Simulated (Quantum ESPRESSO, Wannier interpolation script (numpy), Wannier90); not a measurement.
# Berry curvature and Hall response of 2H MoBr2 monolayer, part 3 of 3

How large a transverse current does the Berry curvature of 2H MoBr2 monolayer drive, and how does it follow the filling?

Quantum ESPRESSO and Wannier90; PBE with U = 1 eV on Mo, plane waves, spinors with spin–orbit coupling; Wannier interpolation.

So far. Step 3 (Relaxation): Over 3 geometries the lattice constant goes from 3.544 to 3.545 Å and the thickness between the outer atoms from 3.45 to 3.45 Å; the total force ends at 0.002 eV/Å. Step 4 (The state with spin–orbit coupling): The run ends ferromagnetic, in the typed pattern.

### Step 10. Sums over the zone

Level of this step: Wannier interpolation of PBE+U plane-wave DFT on spinors with spin-orbit coupling, PseudoDojo norm-conserving fully relativistic potentials; rigid bands, intrinsic parts; majority spin along the axis (Wannier interpolation script (numpy)).

The Berry curvature peaks sharply where spin–orbit coupling splits states near the Fermi energy, so the sum is repeated on finer meshes, and a temperature smooths the occupation step.

A script takes Wannier90's subspace and gauge as they are, with no iterations of its own, and reads the exact spin matrices. Pairs of states closer than 0.02 eV are damped in the spin and orbital sums (the key broadening serves the optics alone). Meshes are rounded to multiples of the Wannier mesh, and the results are averaged over the point group, which imposes its zeros and equalities. The cell holds 16.6 Å along the normal, vacuum included. Logs give S/cm of that cell; tables and results give the sheet's conductance, and components with a current or field along the normal have no meaning. The axis is that of the majority spin, which the programs print as a positive magnetization.

Input file berry.in:

```
seed = w
model = wannier90
reduce_mesh = true
fermi_energy = 1.47868
temperature = 100
threads = 4
electrons = 20
moments = 0.000 0.000 1.558  -0.000 0.000 0.038  0.000 -0.000 0.038
meshes = 55 55 1  115 115 1  170 170 1
outer_window = -16.15 20.34
frozen_window = -16.15 3.45
broadening = 0.1
plane = -0.5 -0.5 -0.0  1 0 0  0 1 0
plane_points = 61
node_window = 0.2
node_mesh = 14
filled_bands = 20
```

The run is started by

```sh
$ python berry.py berry.in
```

Log:

```text
Wannier interpolation of Berry-phase quantities

 bands 94, functions 28, k-points 25 (5 5 1), neighbours 8
 states in the outer window: 82 to 92; frozen: 25 to 27
 subspace: Omega_I = 34.5049 A^2 [...]; least singular value of the projections 2.80e-01; [...]; share on the trial orbitals 0.9676
 total spread 43.6897 A^2
   n      centre (A)                     spread (A^2)
   1    0.0000    0.0000    8.2750     2.8853
   2   -0.0001    0.0001    8.2750     2.7590
   3    0.0000    0.0000    8.2750     1.3723
   4    0.0000    0.0000    8.2750     1.6209
   5    0.0000    0.0024    8.2750     1.3959
   6    0.0000   -0.0023    8.2750     1.5568
[...]
sums are averaged over 12 operations of the point group (6 with time reversal)
 Fermi level of the model for 20 electrons at 100 K: 1.4728 eV (-6 meV from the typed one)
 model ready after 2 s

 anomalous Hall conductivity at the Fermi level (S/cm)
   mesh            T = 0: yz          zx          xy    |  T: yz          zx          xy       seconds   points summed
   55   55    1          0.0         0.0      -145.6  |         0.0         0.0      -145.8       1.4      3025
  115  115    1          0.0         0.0      -145.0  |         0.0         0.0      -146.0       1.2      2500
  170  170    1          0.0         0.0      -147.0  |         0.0         0.0      -146.2       2.3      5250
 mesh 55 55 1: spin Hall z:xy x:yz y:zx      66.2      -4.7      -3.0; orbital     285.6    -173.8     246.7; Nernst   0.000   0.000   0.221
 mesh 115 115 1: spin Hall z:xy x:yz y:zx      66.3      -4.7      -3.0; orbital     285.6    -173.8     246.9; Nernst   0.000   0.000   0.222
 mesh 170 170 1: spin Hall z:xy x:yz y:zx      66.4      -4.7      -3.0; orbital     285.6    -173.8     246.9; Nernst   0.000   0.000   0.217
 largest part removed by the averaging on the shifted mesh 55 55 1 (noise of model and mesh): ahc 0, shc 0, ohc 0

 at the Fermi level, T = 100 K: states below 20.000, density of states 1.520 /eV a cell
 anomalous Nernst conductivity yz zx xy (A/(m K)):     0.000     0.000     0.217
 plasma energies xx yy zz (eV):    1.041    1.041    0.000
 spin moment of the model (muB):    0.000    0.000    1.996
 orbital moment about the atoms (muB):   0.0000   0.0000  -0.1120
 spin Hall conductivity ((hbar/e) S/cm); rows current, columns field
   x         0.0        0.0        0.0
             0.0        0.0       -4.7
             0.0        3.0        0.0
   y         0.0        0.0        4.7
             0.0        0.0        0.0
            -3.0        0.0        0.0
   z         0.0       66.4        0.0
           -66.4        0.0        0.0
             0.0        0.0        0.0
 orbital (atom-centred) Hall conductivity ((hbar/e) S/cm); rows current, columns field
   x         0.0        0.0        0.0
             0.0        0.0     -173.8
             0.0     -246.9        0.0
   y         0.0        0.0      173.8
             0.0        0.0        0.0
           246.9        0.0        0.0
   z         0.0      285.6        0.0
          -285.6        0.0        0.0
             0.0        0.0        0.0
[...]
curvature map on 61 x 61 points: largest |Omega| x y z (A^2)        0.0        0.0       33.9

 touching points of neighbouring bands within 0.2 eV: 0 found (0 s; the search isn't exhaustive)
    k (fractional)              lower band  E-EF (eV)  Chern number

 hybrid Wannier centres of the lowest 20 bands of the model
   normal  place   least direct gap (eV)   Chern number
   b3      0.0          0.361                  0

 done after 9 s
```

Run time: 9.9 s. Hardware: 4 threads of Arm Neoverse V1, shared host; peak memory 0.19 GiB; 25 s of CPU time.

The model follows the run's bands within 1.5 eV of the Fermi energy to 20 meV r.m.s. and 95 meV at worst, inside the 50 and 400 meV that were set as limits.

On the meshes from coarse to fine the Hall conductance at 100 K reads -0.623, -0.624 and -0.624 e²/h. The last step changes it by under 1 %, so at the Fermi energy the sum has settled for this model.

On the meshes from coarse to fine the spin Hall component z:xy at 100 K reads 0.283, 0.283 and 0.284 (hbar/e) e²/h. The last step changes it by under 1 %, so at the Fermi energy the sum has settled for this model.

Hybrid Wannier centre against k along the second vector; 7 of 20 lines; values in fraction of the first vector:

```tsv
k along the second vector	1	2	3	4	5	6	7
0.000	0.016	0.24	0.261	0.263	0.298	0.317	0.322
0.033	0.015	0.24	0.26	0.265	0.298	0.317	0.321
0.083	0.015	0.244	0.26	0.269	0.295	0.313	0.318
0.117	0.014	0.248	0.26	0.272	0.293	0.309	0.315
0.167	0.013	0.253	0.262	0.275	0.29	0.303	0.31
0.200	0	0.013	0.255	0.264	0.276	0.289	0.3
0.233	0	0.012	0.254	0.266	0.275	0.289	0.297
0.283	0	0.011	0.25	0.269	0.27	0.29	0.296
0.317	0.011	0.246	0.266	0.269	0.292	0.297	0.304
0.367	0.01	0.241	0.26	0.266	0.296	0.298	0.305
0.400	0.01	0.237	0.257	0.263	0.299	0.299	0.306
0.433	0.01	0.235	0.254	0.261	0.299	0.301	0.306
0.483	0.01	0.233	0.252	0.258	0.3	0.303	0.307
0.517	0.01	0.233	0.252	0.258	0.3	0.303	0.307
0.567	0.01	0.235	0.254	0.261	0.299	0.3	0.307
0.600	0.01	0.238	0.256	0.264	0.297	0.298	0.306
0.633	0.011	0.241	0.259	0.269	0.294	0.297	0.306
0.683	0.011	0.248	0.264	0.274	0.29	0.296	0.305
0.717	0.012	0.253	0.268	0.274	0.288	0.295	0.305
0.767	0.013	0.259	0.271	0.272	0.286	0.295	0.306
0.800	0.014	0.26	0.268	0.272	0.286	0.297	0.308
0.833	0.014	0.258	0.266	0.272	0.287	0.301	0.311
0.883	0.015	0.252	0.263	0.268	0.29	0.308	0.316
0.917	0.015	0.247	0.262	0.266	0.293	0.312	0.319
0.967	0.016	0.241	0.261	0.264	0.297	0.316	0.321
1.000	0.016	0.24	0.261	0.263	0.298	0.317	0.322
```

The flow of the hybrid Wannier centres of the lowest 20 bands gives Chern number 0; the Fermi energy cuts bands, so no quantised response follows.

T = 100 K, mesh [170, 170, 1]. Anomalous Hall conductivity, xy against shift of the Fermi energy, zero at the neutral filling:

```tsv
shift of the Fermi energy (eV)	anomalous Hall conductivity, xy (e²/h)
-1.50	0
-1.40	0
-1.35	0
-1.25	0
-1.20	-0.001
-1.10	-0.019
-1.00	-0.025
-0.95	-0.051
-0.85	-0.04
-0.75	-0.038
-0.70	-0.29
-0.60	-1.78
-0.55	-1.39
-0.45	-1.02
-0.35	-0.65
-0.30	-0.27
-0.20	-0.151
-0.10	-0.097
-0.05	-0.35
0.00	-0.625
0.05	-0.76
0.10	-0.84
0.20	-0.59
0.30	-0.386
0.35	-0.338
0.45	-0.304
0.55	-0.334
0.60	-0.343
0.70	-0.863
0.75	-1.09
0.85	-1.44
0.95	-2.08
1.00	-0.421
1.10	0.927
1.20	0.615
1.25	0.287
1.35	0.106
1.40	0.081
1.50	0.053
```

T = 100 K, mesh [170, 170, 1]. Spin Hall conductivity, z:xy against shift of the Fermi energy, zero at the neutral filling:

```tsv
shift of the Fermi energy (eV)	spin Hall conductivity, z:xy ((hbar/e) e²/h)
-1.50	0.008
-1.40	0.008
-1.35	0.008
-1.25	0.008
-1.20	0.007
-1.10	-0.001
-1.00	-0.034
-0.95	-0.053
-0.85	-0.048
-0.75	-0.045
-0.70	0.073
-0.60	0.764
-0.55	0.555
-0.45	0.376
-0.35	0.179
-0.30	-0.018
-0.20	-0.077
-0.10	-0.024
-0.05	0.142
0.00	0.284
0.05	0.349
0.10	0.387
0.20	0.274
0.30	0.181
0.35	0.156
0.45	0.133
0.55	0.135
0.60	0.134
0.70	0.229
0.75	0.353
0.85	1.11
0.95	1.20
1.00	0.375
1.10	-0.231
1.20	-0.094
1.25	0.003
1.35	0.042
1.40	0.031
1.50	0.015
```

Sign(Ω) log10(1 + |Ω|/Å²), Ω along z of the filled states over k along [1.0, 0.0, 0.0] and k along [0.0, 1.0, 0.0].

Ten even steps from '_' (-1.45) to '@' (1.49), each cell a mean:
```
++====------::::::::------====++++******##########********++
++++======--------------======++++****########%%######******
**++++++====------------======++++******####%%%%%%%%####****
****++++++====----------======++++++****####%%%%@@@@%%####**
******++++++====----------====++++++******####%%%%@@%%%%####
##********++++++==--::::--====++++++******######%%%%%%%%####
##************++++==--::::--==++++************##############
****************++++**==--==****++******************######**
********************@@%%####%%@@%%**************************
**++++++++++********@@@@@@%%%%@@@@@@********++++++++++******
++++++++++++++++++++%%@@@@%%++**@@@@%%**++++++++++++++++++++
====================++**%%%%**++##%%##**====================
----============----::::==##%%%%%%%%##==::::----============
--------------------::::::==##@@@@@@%%++::::::--------------
----------------------::::--++##%%%%%%##==--::--------------
::::::::::::::::----------====++++****++++====----------::::
::::........::::::--------====++++********++++====------::::
::::..______....::::----======++++**********++++======----::
--::::..______..::::----======++++++**********++++======----
----::::..____..::::------====++++++************++++++====--
--------::::....::::------====++++++**************++++++====
====------::::::::::------====++++********####********++++++
```
Columns: k along [1.0, 0.0, 0.0] from -0.5 to 0.5; rows upwards: k along [0.0, 1.0, 0.0] from -0.5 to 0.5.

### Step 11. Size in conductance quanta

The log gives -146.2 S/cm for a cell 16.55 Å high. A sheet's conductance is that value times the height: -146.2 S/cm × 16.55×10⁻⁸ cm = -2.419×10⁻⁵ S. One quantum is e²/h = 3.874×10⁻⁵ S, so the sheet carries -0.624 e²/h, whatever the vacuum.

### Step 12. What came out

```yaml
state: ferromagnetic
anomalous_hall_conductivity_at_100_k_sigma_xy: -0.624 e²/h
anomalous_nernst_conductivity_at_100_k: 0.36 nA/K, in doubt
spin_hall_conductivity_z_xy_spin_current_field_at_100_k: 0.284 (hbar/e) e²/h
wannier_functions: 28, miss along the path 20 meV r.m.s. near the Fermi energy
index_from_the_hybrid_centres: Chern number 0
```

In words: At 100 K the intrinsic Hall conductivity of the sheet is -0.624 e²/h. The spin Hall conductivity z:xy is 0.284 (hbar/e) e²/h. Within ±1.0 eV this spin Hall component is largest in size, about 1.5, with the Fermi energy shifted by 0.90 eV; away from zero shift the mesh wasn't checked. The flow of the hybrid Wannier centres of the lowest 20 bands gives Chern number 0; the Fermi energy cuts bands, so no quantised response follows. In doubt: the Nernst value (not checked against a second model). A shift of the Fermi energy by ±0.1 eV moves the largest component between -0.84 and -0.097 e²/h, so doping, disorder or another functional can change it much. The curvature on the map reaches about 34 Å². In the results only the spin Hall component with the spin along the moments is given; where spin–orbit splittings are small, it also hangs on the damping of close pairs (0.02 eV here). Only the intrinsic part is computed; wherever there are carriers, scattering adds side-jump and skew parts of either sign. The typed magnetic state was kept; it was not shown to be the lowest, and a real sample may order otherwise.

[Logs and program files are shortened in this print: banners, set-up blocks, solver, clock and traceback lines can be left out without a mark of their own.]

[Logs are printed without paths, hosts, clocks, repeated set-up lines and the standing remarks that a program may print on its own settings, such as how far it seeks lower states.]

[Hosts, paths, dates, database ids (printed as entryN), source tags and the programs' standing remarks are cut or masked in the printed files.]

[Where a cell is said to come from a database of computed structures, the database is the Materials Project.]

[Lattice constants of own cells that a recipe calls measured were typed without a cited source.]

[This study's Quantum ESPRESSO runs used version 7.5.]
